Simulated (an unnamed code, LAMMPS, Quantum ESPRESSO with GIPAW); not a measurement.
# P8Al4Ca3O29: predicting 17O, 43Ca and 27Al parameters site by site

The model is an aluminophosphate glass of 44 atoms, P8Al4Ca3O29, relaxed by DFT.

```
P Al Ca O
1.0
     8.89478   -0.03305    0.66496
    -0.03305    7.98262    0.47134
     0.66496    0.47134    8.92829
P Al Ca O
8 4 3 29
Direct
  0.17561 0.90372 0.53976
  0.18876 0.57717 0.73464
  0.23874 0.32574 0.34196
  0.65088 0.91485 0.00206
  0.64584 0.18251 0.73843
  0.71279 0.71236 0.41511
  0.74077 0.39385 0.26092
  0.19375 0.20108 0.05922
  0.95542 0.88568 0.14287
  0.92113 0.15396 0.46559
  0.02534 0.55482 0.03751
  0.30222 0.19766 0.68970
  0.52426 0.08730 0.34944
  0.58080 0.59741 0.79963
  0.37081 0.75079 0.20537
  0.01706 0.96419 0.50955
  0.06399 0.07493 0.12594
  0.79678 0.18292 0.63063
  0.29103 0.20996 0.19836
  0.50942 0.17588 0.64798
  0.32702 0.24293 0.46412
  0.56331 0.75486 0.35963
  0.75912 0.51749 0.38837
  0.63837 0.99867 0.83233
  0.63571 0.32360 0.83611
  0.13831 0.37901 0.03778
  0.22101 0.99230 0.67227
  0.71058 0.71658 0.58342
  0.54963 0.00742 0.11506
  0.58016 0.36723 0.23890
  0.08432 0.72896 0.11160
  0.82152 0.91981 0.01356
  0.06693 0.30059 0.39350
  0.58647 0.73626 0.00378
  0.33098 0.63070 0.79145
  0.03672 0.59785 0.83805
  0.28696 0.15425 0.91301
  0.16185 0.70273 0.58585
  0.27684 0.50497 0.28730
  0.20180 0.39601 0.68893
  0.84455 0.46965 0.11732
  0.29140 0.92002 0.39624
  0.79546 0.21616 0.32914
  0.83971 0.83263 0.32170
```

Atoms are numbered through the whole cell, in this order.

| atom | surroundings | further | mean bond (Å) | bridge angle (°) |
| --- | --- | --- | --- | --- |
| Al9 | Al[4] | next 1 Al, 3 P | 1.765 | 141 |
| Al10 | Al[4] | next 4 P | 1.772 | 144 |
| Al11 | Al[4] | next 1 Al, 3 P | 1.748 | 137 |
| Al12 | Al[5] | next 5 P | 1.893 | 140 |
| Ca13 | Ca[8] | - | 2.531 | - |
| Ca14 | Ca[4] | - | 2.242 | - |
| Ca15 | Ca[6] | - | 2.446 | - |
| O16 | bridging Al-O-P | - | 1.664 | 140 |
| O17 | bridging Al-O-P | - | 1.656 | 156 |
| O18 | bridging Al-O-P | - | 1.644 | 158 |
| O19 | bridging P-O-P | near 1 Ca | 1.654 | 123 |
| O20 | bridging Al-O-P | near 1 Ca | 1.703 | 136 |
| O21 | bridging Al-O-P | near 1 Ca | 1.764 | 138 |
| O22 | non-bridging P-O | near 2 Ca | 1.517 | - |
| O23 | bridging P-O-P | - | 1.632 | 136 |
| O24 | bridging P-O-P | - | 1.610 | 139 |
| O25 | non-bridging P-O | near 1 Ca | 1.498 | - |
| O26 | bridging Al-O-P | - | 1.621 | 163 |
| O27 | bridging Al-O-P | - | 1.687 | 135 |
| O28 | non-bridging P-O | near 1 Ca | 1.510 | - |
| O29 | non-bridging P-O | near 2 Ca | 1.513 | - |
| O30 | non-bridging P-O | near 1 Ca | 1.493 | - |
| O31 | bridging Al-O-Al | near 1 Ca | 1.721 | 118 |
| O32 | bridging Al-O-P | - | 1.663 | 143 |
| O33 | bridging Al-O-P | - | 1.644 | 145 |
| O34 | non-bridging P-O | near 2 Ca | 1.535 | - |
| O35 | non-bridging P-O | near 1 Ca | 1.513 | - |
| O36 | bridging Al-O-P | - | 1.658 | 120 |
| O37 | bridging Al-O-P | - | 1.754 | 141 |
| O38 | bridging P-O-P | - | 1.620 | 135 |
| O39 | non-bridging P-O | near 1 Ca | 1.484 | - |
| O40 | bridging Al-O-P | - | 1.686 | 149 |
| O41 | bridging Al-O-P | - | 1.650 | 147 |
| O42 | non-bridging P-O | near 2 Ca | 1.519 | - |
| O43 | bridging Al-O-P | near 1 Ca | 1.700 | 133 |
| O44 | bridging Al-O-P | - | 1.672 | 146 |

**Question.** What NMR parameters does DFT with PBE give for these sites (GIPAW shieldings, PAW field gradients)?

To turn shieldings into shifts, lines fitted to measured solids are used. 27Al: δ = (560.1 − σ) / 0.902, zero at aqueous Al3+, fitted to 7 measured sites in Al2O3, Al2PO4(OH)3, Al2SiO5, AlOOH, AlPO4 and Na2Al2B2O7, with a scatter of 4.0 ppm (standard error over the points kept). Those crystals were relaxed in atoms and cell by the unnamed code on the PAW set used for this model (soft_1). The σ that goes into the line is σ_iso plus the shape term of a spherical sample, 7.4 ppm here. No line is used for 43Ca: fewer than four measured compounds were at hand. Of the shifts, some of 27Al (fitted from 12.6 to 70.3 ppm) lie beyond the fitted range, where the error can exceed the scatter.

σ_iso holds no macroscopic shape term. C_Q is for 17O, 43Ca and 27Al.

| atom | σ_iso (ppm) | span (ppm) | δ_iso (ppm) | C_Q (MHz) | η_Q |
| --- | --- | --- | --- | --- | --- |
| Al9 | 507.1 | 68.2 | 50.5 | -8.46 | 0.90 |
| Al10 | 521.3 | 27.2 | 34.7 | 13.82 | 0.19 |
| Al11 | 499.4 | 82.2 | 59.0 | -10.50 | 0.88 |
| Al12 | 544.1 | 68.9 | 9.5 | -6.42 | 0.76 |
| Ca13 | 1127 | 73 | - | -3.77 | 0.39 |
| Ca14 | 1079 | 75 | - | -1.98 | 0.67 |
| Ca15 | 1133 | 94 | - | 3.53 | 0.82 |
| O16 | 159.8 | - | - | -7.46 | 0.17 |
| O17 | 174.3 | - | - | -7.35 | 0.02 |
| O18 | 175.9 | - | - | -7.36 | 0.15 |
| O19 | 101.2 | - | - | -9.02 | 0.64 |
| O20 | 157.5 | - | - | -6.49 | 0.37 |
| O21 | 117.4 | - | - | -6.66 | 0.40 |
| O22 | 111.3 | - | - | -5.48 | 0.45 |
| O23 | 117.1 | - | - | -8.96 | 0.38 |
| O24 | 128.9 | - | - | -8.89 | 0.43 |
| O25 | 128.1 | - | - | -5.44 | 0.23 |
| O26 | 166.3 | - | - | -6.84 | 0.07 |
| O27 | 161.5 | - | - | -7.20 | 0.15 |
| O28 | 114.3 | - | - | -5.57 | 0.16 |
| O29 | 113.5 | - | - | -5.44 | 0.14 |
| O30 | 117.4 | - | - | -5.00 | 0.10 |
| O31 | 225.5 | - | - | 3.02 | 0.18 |
| O32 | 173.3 | - | - | -6.89 | 0.07 |
| O33 | 167.5 | - | - | -6.81 | 0.10 |
| O34 | 105.5 | - | - | -5.41 | 0.20 |
| O35 | 119.2 | - | - | -5.76 | 0.18 |
| O36 | 160.3 | - | - | -6.50 | 0.36 |
| O37 | 160.0 | - | - | -7.45 | 0.25 |
| O38 | 121.4 | - | - | -9.36 | 0.47 |
| O39 | 112.5 | - | - | -5.63 | 0.22 |
| O40 | 160.1 | - | - | -7.66 | 0.11 |
| O41 | 173.3 | - | - | -6.86 | 0.09 |
| O42 | 99.7 | - | - | -6.01 | 0.34 |
| O43 | 153.2 | - | - | -7.03 | 0.28 |
| O44 | 160.3 | - | - | -7.17 | 0.36 |

Non-bridging oxygens have smaller couplings than bridging ones (mean P_Q 5.6 against 7.4 MHz), as their bonds to the modifiers are more ionic. Higher coordination shields Al: the mean shift drops by 39 ppm for each further neighbour, judged on single atoms in some classes. Over the 15 sites of class bridging Al-O-P, σ_iso falls with the mean bond length, by 2.7 ppm for each 0.01 Å (correlation -0.76). A cell this small, quenched at 100 K/ps, samples local units but gives no reliable shares of them. Strain and the lack of motion tend to raise the couplings of tetrahedral and modifier sites above measured ones. In tests on four oxide crystals this set-up gave field gradients 4 to 9 % above those of a second PAW code at oxygen, and 6 % below at Al in corundum. Semilocal functionals place the empty d states of Ca too low, which deshields neighbouring O and F too much. The response used a single k-point, (¼, ¼, ¼). In tests on three oxide cells of about 25 atoms that left errors of 1 to 3.5 ppm on Si and Al, under 1 ppm on B, Li and H and 5 to 12 ppm on O (r.m.s., against a shifted 2×2×2 mesh); other nuclei were not tested. Spans missed by up to 10 ppm on Si and Al and by tens of ppm on O, so none are given for anions.

Wall times in the study that this comes from, which may hold more runs than are used here (PBE, Ca3Al4P8O29, 44 atoms), on shared hosts:

| program | run | k-mesh | cutoff | hardware | wall time |
| --- | --- | --- | --- | --- | --- |
| unnamed code | SCF and fields at the nuclei | 2×2×2 | 420 eV | 8 threads of Intel Xeon at 2.60GHz (Ice Lake) | 11 s |

Each time is that of one step. Some steps read the files of earlier runs, which need not all be listed here.

[Logs are printed without paths, hosts, clocks, repeated set-up lines and the standing remarks that a program may print on its own settings, such as how far it seeks lower states.]

[Hosts, paths, dates, database ids (printed as entryN), source tags and the programs' standing remarks are cut or masked in the printed files.]

[Where a shifted k mesh is named, it is that of the shielding runs; field gradients and relaxations by the unnamed code can have run on the unshifted mesh.]

[This study's Quantum ESPRESSO runs used a patched development version (8.0dev).]
